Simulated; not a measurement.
## Gap series from Pt(110) / 4.75 Å vacuum / Pt(110)

Wanted: the decay constant and apparent barrier from a series of gaps about Pt(110) / 4.75 Å vacuum / Pt(110).

Calculated with an electronic-structure code; plane-wave DFT, PBEsol, PAW files; density and current solved under bias between two reservoirs (Landauer), atoms on ideal sites; PAW set soft_1.

## (1) Starting point

The cell holds 34 atoms: 34 Pt. Cell: a = 2.773 Å, b = 3.922 Å, c = 63.120 Å, α = 90.0°, β = 90.0°, γ = 90.0°. It derives from Pt. Regions: left lead, 17 atoms (17 Pt); right lead, 17 atoms (17 Pt). Vacuum lies along c.

## (2) The sweep at 4.75 Å

The density is solved on a 7×5 mesh with one point along the slab's normal, since vacuum closes the cell; the transmission takes a finer 16×12 mesh, because tunnelling weighs small parts of the zone. The current is taken at 300 K, and the energy step of 0.036 eV resolves that Fermi function; the density is filled with the wider smearing of 0.1 eV, which the coarser mesh needs. The outer part of each lead acts as a reservoir.

input.yaml reads:

```yaml
crystal:
  lattice:
    - [2.7731313745, 0.0, 0.0]
    - [0.0, 3.9218, 0.0]
    - [0.0, 0.0, 63.1201019913]
  atoms:
    - { symbol: Pt, position: [0.0, 0.0, 0.1108996941] }
    - { symbol: Pt, position: [0.5, 0.5, 0.1328667956] }
    - { symbol: Pt, position: [0.0, 0.0, 0.1548338971] }
    - { symbol: Pt, position: [0.5, 0.5, 0.1768009986] }
    - { symbol: Pt, position: [0.0, 0.0, 0.1987681001] }
    - { symbol: Pt, position: [0.5, 0.5, 0.2207352016] }
    - { symbol: Pt, position: [0.0, 0.0, 0.2427023031] }
    - { symbol: Pt, position: [0.5, 0.5, 0.2646694046] }
    - { symbol: Pt, position: [0.0, 0.0, 0.2866365061] }
    - { symbol: Pt, position: [0.5, 0.5, 0.3086036076] }
    - { symbol: Pt, position: [0.0, 0.0, 0.3305707091] }
    - { symbol: Pt, position: [0.5, 0.5, 0.3525378106] }
    - { symbol: Pt, position: [0.0, 0.0, 0.3745049121] }
    - { symbol: Pt, position: [0.5, 0.5, 0.3964720136] }
    - { symbol: Pt, position: [0.0, 0.0, 0.4184391151] }
    - { symbol: Pt, position: [0.5, 0.5, 0.4404062166] }
    - { symbol: Pt, position: [0.0, 0.0, 0.4623733181] }
    - { symbol: Pt, position: [0.0, 0.0, 0.5376266819] }
    - { symbol: Pt, position: [0.5, 0.5, 0.5595937834] }
    - { symbol: Pt, position: [0.0, 0.0, 0.5815608849] }
    - { symbol: Pt, position: [0.5, 0.5, 0.6035279864] }
    - { symbol: Pt, position: [0.0, 0.0, 0.6254950879] }
    - { symbol: Pt, position: [0.5, 0.5, 0.6474621894] }
    - { symbol: Pt, position: [0.0, 0.0, 0.6694292909] }
    - { symbol: Pt, position: [0.5, 0.5, 0.6913963924] }
    - { symbol: Pt, position: [0.0, 0.0, 0.7133634939] }
    - { symbol: Pt, position: [0.5, 0.5, 0.7353305954] }
    - { symbol: Pt, position: [0.0, 0.0, 0.7572976969] }
    - { symbol: Pt, position: [0.5, 0.5, 0.7792647984] }
    - { symbol: Pt, position: [0.0, 0.0, 0.8012318999] }
    - { symbol: Pt, position: [0.5, 0.5, 0.8231990014] }
    - { symbol: Pt, position: [0.0, 0.0, 0.8451661029] }
    - { symbol: Pt, position: [0.5, 0.5, 0.8671332044] }
    - { symbol: Pt, position: [0.0, 0.0, 0.8891003059] }
kpoints:
  mp_grid: { grid: [7, 5, 1] }
hamiltonian:
  xc: pbesol
  pseudopotentials: { kind: paw, paw: { folder: soft_1 }, xc_functional: pbe }
scf:
  occupations: { method: fermi_dirac, width: 0.1 }
  max_iter: 80
output:
  current_voltage:
    leads: [[7, 9], [24, 26]]
    bias: [0.6]
    kmesh: [16, 12]
    de: 0.036
    electrode_ends: [16, 17]
  write_potential: true
  write_density: true
  volumetric_format: npy
  elf: true
```

The run is started by

```bash
$ dft run input.yaml --threads 4 --pin off --max-ram 15360MiB --backend cpu --events-out ev --progress --plain --runs-dir out
```

Numbers of over 12 decimals in the logs are rounded to 6 here.

Output:

```text
Engine: dft, aarch64-unknown-linux-gnu
Pseudopotentials: kind: paw
Pseudopotential: Pt, paw, valence charge 18, recommended cutoff 420 eV (normal), soft_1/Pt.paw
Functional definition: PBEsol
  exchange = pbesol_x
  correlation = pbesol_c
Crystal: 34 atoms, lattice volume = 686.473 Å³
Basis set: ecut = 420 eV, 13399 PW (Γ)
Bands: 368, of which v1, the nominal top of the filled ones, is band 306 counted from 1 (305 counted from 0)
Symmetry: 8 space group operations
Space group: Pmmm (ITA 47), of the structure as read, at distance tolerance 8.8e-5 Å
k-points: 12 of 35
Non-local potential: Pt, projectors of the file, l = 0: 3, l = 1: 2, l = 2: 2, l = 3: 1
PAW form: soft (Blöchl's): semilocal exchange-correlation on the pseudo side does not see the compensation charge
PAW frozen core: Pt, regenerated for the run's functional, and the local potential with it (the file was generated under x = pbe(κ = 0.804, μ = 0.219515), c = pbe(β = 0.066725))
PAW one-centre angular grid: Pt, 590 points (default); XC on 64 Gauss nodes
Initial density: superposition of atomic densities (neutral atoms: chi_scale 0, normalization atom)
Initial wavefunctions: pseudopotential atomic-orbital guess
Functional: x = pbesol(κ = 0.804, μ = 0.123457), c = pbesol(β = 0.046)
SCF iter   1: F=—  HF=-421111.566520 eV  |F-HF|=—  |Δ(HF+E_count)|=         —  Δρ=8.24e-2  dr2=9.88e1  ethr=3.10e-3  ⟨swp⟩=6.3  Hψ=16789  notcnv=0  defer=203
preconditioner: auto → LDOS  [metal: Δε(μ)=0.004 eV  Ē_g=8.028 eV  σ=0.100 eV  W_gap=0.01  n_scr=196 (ndim 8)  ℏωp=26.1 eV  f_vac=0.224  D(μ)=57.82/eV (n_scr^D=656)  β→1.0]
SCF iter   2: F=—  HF=-421109.249537 eV  |F-HF|=—  |Δ(HF+E_count)|=    2.32e0  Δρ=7.15e-2  dr2=3.52e1  ethr=3.10e-3  ⟨swp⟩=3.0  Hψ=11103  notcnv=0  defer=362
SCF iter   3: F=—  HF=-421097.787744 eV  |F-HF|=—  |Δ(HF+E_count)|=    1.15e1  Δρ=1.28e-2  dr2=3.31e0  ethr=3.10e-3  ⟨swp⟩=2.0  Hψ=8338  notcnv=0  defer=399
SCF iter   4: F=—  HF=-421097.420046 eV  |F-HF|=—  |Δ(HF+E_count)|=   3.68e-1  Δρ=2.74e-3  dr2=2.85e-1  ethr=5.42e-4  ⟨swp⟩=2.2  Hψ=6984  notcnv=0  defer=399
SCF iter   5: F=—  HF=-421097.401425 eV  |F-HF|=—  |Δ(HF+E_count)|=   1.86e-2  Δρ=1.61e-3  dr2=6.11e-2  ethr=4.65e-5  ⟨swp⟩=2.1  Hψ=6005  notcnv=0  defer=399
SCF iter   6: F=—  HF=-421097.399622 eV  |F-HF|=—  |Δ(HF+E_count)|=   1.80e-3  Δρ=7.13e-4  dr2=1.58e-2  ethr=9.98e-6  ⟨swp⟩=2.0  Hψ=5657  notcnv=0  defer=399
SCF iter   7: F=—  HF=-421097.398432 eV  |F-HF|=—  |Δ(HF+E_count)|=   1.19e-3  Δρ=3.59e-4  dr2=2.71e-3  ethr=2.59e-6  ⟨swp⟩=2.0  Hψ=5655  notcnv=0  defer=399
SCF iter   8: F=—  HF=-421097.398259 eV  |F-HF|=—  |Δ(HF+E_count)|=   1.73e-4  Δρ=9.73e-5  dr2=2.21e-4  ethr=4.42e-7  ⟨swp⟩=2.0  Hψ=6000  notcnv=0  defer=399
SCF iter   9: F=—  HF=-421097.398251 eV  |F-HF|=—  |Δ(HF+E_count)|=   7.59e-6  Δρ=4.98e-5  dr2=5.93e-5  ethr=3.61e-8  ⟨swp⟩=1.9  Hψ=5715  notcnv=0  defer=399
SCF iter  10: F=—  HF=-421097.397465 eV  |F-HF|=—  |Δ(HF+E_count)|=   7.86e-4  Δρ=2.12e-5  dr2=1.37e-5  ethr=9.69e-9  ⟨swp⟩=1.4  Hψ=4519  notcnv=0  defer=399
SCF iter  11: F=—  HF=-421097.397464 eV  |F-HF|=—  |Δ(HF+E_count)|=   5.29e-7  Δρ=6.72e-6  dr2=8.84e-7  ethr=2.24e-9  ⟨swp⟩=2.0  Hψ=5419  notcnv=0  defer=399
SCF iter  12: F=—  HF=-421097.397464 eV  |F-HF|=—  |Δ(HF+E_count)|=   2.26e-8  Δρ=2.72e-6  dr2=2.94e-7  ethr=1.45e-10  ⟨swp⟩=2.0  Hψ=6090  notcnv=0  defer=399
SCF iter  13: F=-421097.397464 eV  HF=-421097.397464 eV  |F-HF|=4.60e-8  |Δ(HF+E_count)|=   5.18e-9  Δρ=1.38e-6  dr2=4.94e-8  ethr=1.63e-11  ⟨swp⟩=12.9  Hψ=18271  notcnv=0
SCF 1 converged in 13 iterations: F = -421097.397464 eV  dr2 = 4.94e-8
  greatest PAW one-centre occupation: 1.000 electrons in one spin orbital (limit 2), on the Pt atom at site 26 (counted from 0), in its partial waves of l = 0
bias +0 V, iteration  1: dr2 3.84e-1 eV, mean Fermi level 15.9515 eV
bias +0 V, iteration  2: dr2 8.68e-3 eV, mean Fermi level 15.9500 eV
bias +0 V, iteration  3: dr2 4.94e-3 eV, mean Fermi level 15.9530 eV
bias +0 V, iteration  4: dr2 4.73e-4 eV, mean Fermi level 15.9521 eV
bias +0 V, iteration  5: dr2 1.15e-4 eV, mean Fermi level 15.9527 eV
bias +0 V, iteration  6: dr2 1.35e-5 eV, mean Fermi level 15.9525 eV
bias +0 V, iteration  7: dr2 3.16e-6 eV, mean Fermi level 15.9527 eV
bias +0 V, iteration  8: dr2 3.94e-7 eV, mean Fermi level 15.9525 eV
bias +0 V, iteration  9: dr2 4.44e-8 eV, mean Fermi level 15.9526 eV
bias +0.6 V, iteration  1: dr2 3.63e3 eV, mean Fermi level 16.0047 eV
bias +0.6 V, iteration  2: dr2 8.37e2 eV, mean Fermi level 15.9616 eV
bias +0.6 V, iteration  3: dr2 9.60e0 eV, mean Fermi level 15.9523 eV
bias +0.6 V, iteration  4: dr2 1.26e0 eV, mean Fermi level 15.9535 eV
bias +0.6 V, iteration  5: dr2 1.07e-2 eV, mean Fermi level 15.9539 eV
bias +0.6 V, iteration  6: dr2 6.38e-3 eV, mean Fermi level 15.9536 eV
bias +0.6 V, iteration  7: dr2 2.16e-4 eV, mean Fermi level 15.9538 eV
bias +0.6 V, iteration  8: dr2 5.49e-4 eV, mean Fermi level 15.9537 eV
bias +0.6 V, iteration  9: dr2 1.23e-5 eV, mean Fermi level 15.9537 eV
bias +0.6 V, iteration 10: dr2 1.13e-6 eV, mean Fermi level 15.9537 eV
bias +0.6 V, iteration 11: dr2 4.52e-7 eV, mean Fermi level 15.9537 eV
bias +0.6 V, iteration 12: dr2 1.05e-7 eV, mean Fermi level 15.9537 eV
bias +0.6 V, iteration 13: dr2 3.71e-8 eV, mean Fermi level 15.9537 eV
transmission: 268 of 2646 steps passed
transmission: 532 of 2646 steps passed
[...]
transmission: 2646 of 2646 steps passed
WARN: The output density's exchange-correlation potential varies sharply where the density is thin. Do not read a vacuum level from v_tot or v_xc, or from such a field of the output density. On a cell that repeats whose density bears no net charge and no dipole along the vacuum's axis use v_es (v_loc + v_h of the components); under efield.dipole_correction with no amplitude use v_es + v_field, which holds any externa [...]
SCF converged after 13 iterations
Free energy (F): -421097.397464 eV
Harris-Foulkes:  -421097.397464 eV  (|F-HF|=4.60e-8)
Internal energy: -421095.442589 eV  (E = F + TS)
E sigma→0 (E₀):  -421096.420026 eV
Entropy (-TS):   -1.954876 eV (-57.496 meV/atom)
Fermi energy:    15.946157 eV
--- Per-component energies (eV) ---
  E_band       = -8864.261646
  E_kinetic    = 20280.987308
  E_local      = -1103639.451215  (includes V_loc(G=0)·N_el)
  E_nonlocal   = 7045.728970
  E_hartree    = 543761.792303
  E_xc         = -7843.307690
  E_vxc        = -9195.623543  (∫ρ·V_xc dr)
  E_paw        = -317759.366740  (= ΣΔE_a)
  E_vpaw       = -10879.430480  (= ΣTr[D̂ρ^β])
  E_aug_tail   = 0.038842  (compensation charges beyond the density's cutoff)
  E_ewald      = 437048.376572
  E_core_change = 9.759062  (= ΣΔE_core)
  E_smearing   = -1.954876  (= −TS)
  E_closure    = 0.000000  (closes the sum)
  Σ components = -421097.397464   (vs F -421097.397464, Δ=0.00e0)
--- Band table (eV; the first three rows and the last of 12) ---
  k-point 0: bands = [... 302 lower, 15.5717, 15.7400, 15.7964, 15.7965, 15.8048, 15.8058, 15.9218, 15.9222, ... 58 higher]
  k-point 1: bands = [... 302 lower, 15.5589, 15.6569, 15.7192, 15.7193, 15.7490, 15.7499, 15.9421, 15.9422, ... 58 higher]
  k-point 2: bands = [... 302 lower, 15.5040, 15.5095, 15.6513, 15.6514, 15.6641, 15.6647, 15.7075, 15.7357, ... 58 higher]
  k-point 11: bands = [... 302 lower, 16.0152, 16.0423, 16.1632, 16.1633, 16.1825, 16.1924, 16.4158, 16.4255, ... 58 higher]
--- Current–voltage curve ---
  leads      : [7, 9] from 7.00 to 29.19 and [24, 26] from 33.94 to 56.12 Å, reservoirs outside 21.12 and 42.00
  electrodes : end at 29.19 and 33.94 Å
  density    : 383 bands, filled at a thermal energy of 1.000e-1 eV; current at 300 K
  bias (V)   current (A)   every other point   every other energy   edges, levels   drop (V)   electrons moved   misfit (meV)   iterations
        +0      0.0000e0            0.0000e0             0.0000e0        0.0000e0     +0.000            0.00e0           64.8   9
      +0.6     6.1961e-6           6.1897e-6            6.1914e-6       1.5616e-7     +0.585           1.36e-2           65.7   13
  At 0 V the conductance is 1.5574e-5 S, 1.4320e14 S/m².
```

Run time: 21 min. Hardware: 4 threads of Arm Neoverse V2, shared host; peak memory 8 GiB.

The column dr2 measures how far the density is from self-consistency, as an energy; F and HF (Harris–Foulkes) agree once it is small.

Numbers from this step:

```yaml
free_energy: -421097.3975 eV
energy_at_zero_smearing: -421096.4200 eV
fermi_energy: 15.95 eV
conductance_at_0_v: 1.43e14 S/m²
conductance_at_0_v_per_cell: 0.2010 G₀
current_at_0p6_v: 6.20e-6 A
voltage_drop_at_0p6_v: 0.5849 V
cell_area: 10.88 Å²
i_v_at_the_lowest_positive_bias_per_cell: 0.1333 G₀
```

Cell area 10.876 Å². Current through one cell, I against bias:

```csv
bias (V),"current through one cell, I (μA)"
0.000,0
0.600,6.20
```

Curves for up to five of the biases; the window between the two Fermi levels is ±V/2. The transmission per spin, zone mean by energy, zero at the mean Fermi level; read off at these points:

```csv
energy (eV),0 V,0.6 V
-0.576,-,0.150
-0.504,-,0.161
-0.468,-,0.158
-0.396,-,0.155
-0.360,-,0.166
-0.288,0.224,0.152
-0.252,0.235,0.145
-0.216,0.237,0.126
-0.180,0.231,0.124
-0.144,0.234,0.124
-0.072,0.217,0.127
-0.036,0.209,0.130
0.000,0.204,0.134
0.036,0.204,0.137
0.072,0.166,0.130
0.144,0.180,0.137
0.180,0.137,0.127
0.252,0.135,0.133
0.288,0.130,0.128
0.360,-,0.107
0.396,-,0.111
0.468,-,0.110
0.504,-,0.111
0.576,-,0.112
```

The open channels of the leads at 0 V, zone mean by energy, zero at the Fermi level:

```csv
energy (eV),channels left,channels right
-0.288,3.22,3.22
-0.252,3.27,3.27
-0.216,3.36,3.36
-0.180,3.36,3.36
-0.144,3.41,3.41
-0.108,3.11,3.11
-0.072,3.08,3.08
-0.036,3.02,3.02
0.000,3.14,3.14
0.036,2.84,2.84
0.072,2.57,2.57
0.108,2.35,2.35
0.144,2.17,2.17
0.180,2.01,2.01
0.216,1.99,1.99
0.252,1.94,1.94
0.288,1.84,1.84
```

Table of Hartree potential energy less that at 0 V, planar mean, 0.6 V by z:

z (Å), Hartree potential energy less that at 0 V, planar mean, 0.6 V (eV) and a bar from the least value:
```
        0      0.000 ###############
        2      0.106 ####################
        4      0.213 ##########################
        6      0.296 ##############################
        8      0.301 ##############################
       10      0.301 ##############################
       12      0.300 ##############################
       14      0.299 ##############################
       16      0.297 ##############################
       18      0.295 ##############################
       20      0.292 ##############################
       22      0.293 ##############################
       24      0.293 ##############################
       26      0.294 ##############################
       28      0.287 #############################
       30      0.262 ############################
       32     -0.109 #########
       34     -0.290 
       36     -0.291 
       38     -0.292 
       40     -0.292 
       42     -0.292 
       44     -0.294 
       46     -0.293 
       48     -0.296 
       50     -0.297 
       52     -0.298 
       54     -0.298 
       56     -0.299 
       58     -0.268 ##
       60     -0.167 #######
       62     -0.060 ############
```

Electrostatic potential energy in the ca plane at fractional y = 0.000, with atoms of Pt within 0.2 Å of it. With pseudopotentials it is smooth inside the atoms' cores, unlike the true potential.

Ten even steps from '0' (-58 eV) to '9' (21 eV), each cell a mean:
```
01489720016985100379840014897200269999999999
23799853248997423689963247998532589999999999
77899987789999877899987779999877899999999999
99999999999999999999999999999999999999999999
88999998889999888999998889999988999999999999
45899974468998644799975458999744689999999999
01589831027996201489851025897311379999999999
00389720015885100279830004896200169999999999
```
Columns run along c (16.0 Å, from fractional 0.71 to 0.97 of the cell; values clipped at the 3rd and 97th percentile), rows up along a (2.8 Å). Atoms in or near the plane, at fractional coordinates: Pt at (0.76, 0.00), Pt at (0.80, 0.00), Pt at (0.85, 0.00), Pt at (0.89, 0.00).

ELF in the ca plane at fractional y = 0.000, with atoms of Pt within 0.2 Å of it. It is the smooth field of the valence electrons, not physical close to the nuclei.

Ten even steps from '0' (0.00) to '9' (0.60), each cell a mean:
```
99844599996446999854589997446999964210000000
88643478885335888743468886334788864210000000
55432345553223555432345554223455553210000000
44322234443223444322234443222345543210000000
44322344443223444432234443223345543210000000
77533467764334777643357775334677754210000000
99744589996446999854479997445899964210000000
99854599997447999854589997446999974210000000
```
Columns run along c (16.0 Å, from fractional 0.71 to 0.97 of the cell), rows up along a (2.8 Å). Atoms in or near the plane, at fractional coordinates: Pt at (0.76, 0.00), Pt at (0.80, 0.00), Pt at (0.85, 0.00), Pt at (0.89, 0.00).

Valence density in the ca plane at fractional y = 0.000, with atoms of Pt within 0.2 Å of it. It is the smooth field of the valence electrons, not physical close to the nuclei.

Values in units of 1e0 e/Å³, 5 rows by 16 columns, each cell a mean:
```
6.0 0.5 5.0 4.3 0.6 6.5 2.6 1.2 7.3 1.3 2.4 6.7 0.5 0.0 0.0 0.0
1.1 0.2 0.9 0.8 0.2 1.2 0.6 0.3 1.3 0.3 0.5 1.2 0.2 0.0 0.0 0.0
0.4 0.2 0.4 0.3 0.2 0.4 0.3 0.2 0.4 0.2 0.3 0.4 0.1 0.0 0.0 0.0
2.4 0.3 2.0 1.7 0.3 2.6 1.1 0.5 2.9 0.6 1.0 2.6 0.2 0.0 0.0 0.0
7.7 0.6 6.3 5.5 0.7 8.2 3.4 1.5 9.1 1.7 3.1 8.4 0.6 0.0 0.0 0.0
```
Columns run along c (16.0 Å, from fractional 0.71 to 0.97 of the cell), rows up along a (2.8 Å). Atoms in or near the plane, at fractional coordinates: Pt at (0.76, 0.00), Pt at (0.80, 0.00), Pt at (0.85, 0.00), Pt at (0.89, 0.00).

I/V at 0.6 V is 0.1333 G0 per cell. The conductance at 0 V is 1.5 times that: the 0 V transmission averaged over ±0.3 eV is 0.19; the step from there to 0.13 is the change of the transmission under bias.

By hand: at 0.6 V the transmission averages 0.133 per spin between −V/2 and V/2, so I ≈ G0 T V = 7.748×10⁻⁵ S × 0.133 × 0.6 V = 6.2e-6 A, against 6.2e-6 A from the program's sum.

## (3) Gap of 6.5 Å, plane to plane

The gap changes to 6.5 Å.

The cell differs from the one that the last finished run ended in (c 63.120 → 64.870 Å).

input.yaml reads:

```yaml
crystal:
  lattice:
    - [2.7731313745, 0.0, 0.0]
    - [0.0, 3.9218, 0.0]
    - [0.0, 0.0, 64.8701019913]
  atoms:
    - { symbol: Pt, position: [0.0, 0.0, 0.1079079543] }
    - { symbol: Pt, position: [0.5, 0.5, 0.1292824495] }
    - { symbol: Pt, position: [0.0, 0.0, 0.1506569448] }
    - { symbol: Pt, position: [0.5, 0.5, 0.17203144] }
    - { symbol: Pt, position: [0.0, 0.0, 0.1934059353] }
    - { symbol: Pt, position: [0.5, 0.5, 0.2147804306] }
    - { symbol: Pt, position: [0.0, 0.0, 0.2361549258] }
    - { symbol: Pt, position: [0.5, 0.5, 0.2575294211] }
    - { symbol: Pt, position: [0.0, 0.0, 0.2789039163] }
    - { symbol: Pt, position: [0.5, 0.5, 0.3002784116] }
    - { symbol: Pt, position: [0.0, 0.0, 0.3216529068] }
    - { symbol: Pt, position: [0.5, 0.5, 0.3430274021] }
    - { symbol: Pt, position: [0.0, 0.0, 0.3644018973] }
    - { symbol: Pt, position: [0.5, 0.5, 0.3857763926] }
    - { symbol: Pt, position: [0.0, 0.0, 0.4071508879] }
    - { symbol: Pt, position: [0.5, 0.5, 0.4285253831] }
    - { symbol: Pt, position: [0.0, 0.0, 0.4498998784] }
    - { symbol: Pt, position: [0.0, 0.0, 0.5501001216] }
    - { symbol: Pt, position: [0.5, 0.5, 0.5714746169] }
    - { symbol: Pt, position: [0.0, 0.0, 0.5928491121] }
    - { symbol: Pt, position: [0.5, 0.5, 0.6142236074] }
    - { symbol: Pt, position: [0.0, 0.0, 0.6355981027] }
    - { symbol: Pt, position: [0.5, 0.5, 0.6569725979] }
    - { symbol: Pt, position: [0.0, 0.0, 0.6783470932] }
    - { symbol: Pt, position: [0.5, 0.5, 0.6997215884] }
    - { symbol: Pt, position: [0.0, 0.0, 0.7210960837] }
    - { symbol: Pt, position: [0.5, 0.5, 0.7424705789] }
    - { symbol: Pt, position: [0.0, 0.0, 0.7638450742] }
    - { symbol: Pt, position: [0.5, 0.5, 0.7852195694] }
    - { symbol: Pt, position: [0.0, 0.0, 0.8065940647] }
    - { symbol: Pt, position: [0.5, 0.5, 0.82796856] }
    - { symbol: Pt, position: [0.0, 0.0, 0.8493430552] }
    - { symbol: Pt, position: [0.5, 0.5, 0.8707175505] }
    - { symbol: Pt, position: [0.0, 0.0, 0.8920920457] }
kpoints:
  mp_grid: { grid: [7, 5, 1] }
hamiltonian:
  xc: pbesol
  pseudopotentials: { kind: paw, paw: { folder: soft_1 }, xc_functional: pbe }
scf:
  occupations: { method: fermi_dirac, width: 0.1 }
  max_iter: 80
output:
  current_voltage:
    leads: [[7, 9], [24, 26]]
    bias: [0.6]
    kmesh: [16, 12]
    de: 0.036
    electrode_ends: [16, 17]
  write_potential: true
  write_density: true
  volumetric_format: npy
```

Output:

```text
[...]
Crystal: 34 atoms, lattice volume = 705.506 Å³
Basis set: ecut = 420 eV, 13797 PW (Γ)
Bands: 368, of which v1, the nominal top of the filled ones, is band 306 counted from 1 (305 counted from 0)
Symmetry: 8 space group operations
[...]
k-points: 12 of 35
[...]
k-point 2: bands = [... 302 lower, 14.9333, 14.9333, 15.0805, 15.0805, 15.0939, 15.0939, 15.1501, 15.1523, ... 58 higher]
  k-point 11: bands = [... 302 lower, 15.4564, 15.4580, 15.5925, 15.5925, 15.6156, 15.6162, 15.8488, 15.8494, ... 58 higher]
--- Current–voltage curve ---
[...]
electrodes : end at 29.19 and 35.69 Å
  density    : 385 bands, filled at a thermal energy of 1.000e-1 eV; current at 300 K
[...]
At 0 V the conductance is 3.9576e-7 S, 3.6390e12 S/m².
[key lines of the parts left out:]
SCF converged after 13 iterations
Free energy (F): -421097.354242 eV
Fermi energy:    15.375319 eV
```

Wall time 24 min (4 threads); peak memory 7.3 GiB.

This step gave:

* free energy: -421097.3542 eV
* energy at zero smearing: -421096.3771 eV
* Fermi energy: 15.38 eV
* conductance at 0 V: 3.64e12 S/m²
* conductance at 0 V per cell: 0.005108 G₀
* current at 0.6 V: 1.45e-7 A
* voltage drop at 0.6 V: 0.5993 V
* I/V at the lowest positive bias, per cell: 0.003121 G₀

Cell area 10.876 Å². Table of current through one cell, I by bias:

```csv
bias (V),"current through one cell, I (nA)"
0.000,0
0.600,145
```

I/V at 0.6 V is 0.003121 G0 per cell, against 0.1333 at 4.75 Å. The conductance at 0 V is 1.6 times that: the 0 V transmission averaged over ±0.3 eV is 0.0045; the step from there to 0.0031 is the change of the transmission under bias.

(Part 1 of 2 ends here.)

[Logs are printed without paths, hosts, clocks, repeated set-up lines and the standing remarks that a program may print on its own settings, such as how far it seeks lower states.]

[Hosts, paths, dates, database ids (printed as entryN), source tags and the programs' standing remarks are cut or masked in the printed files.]
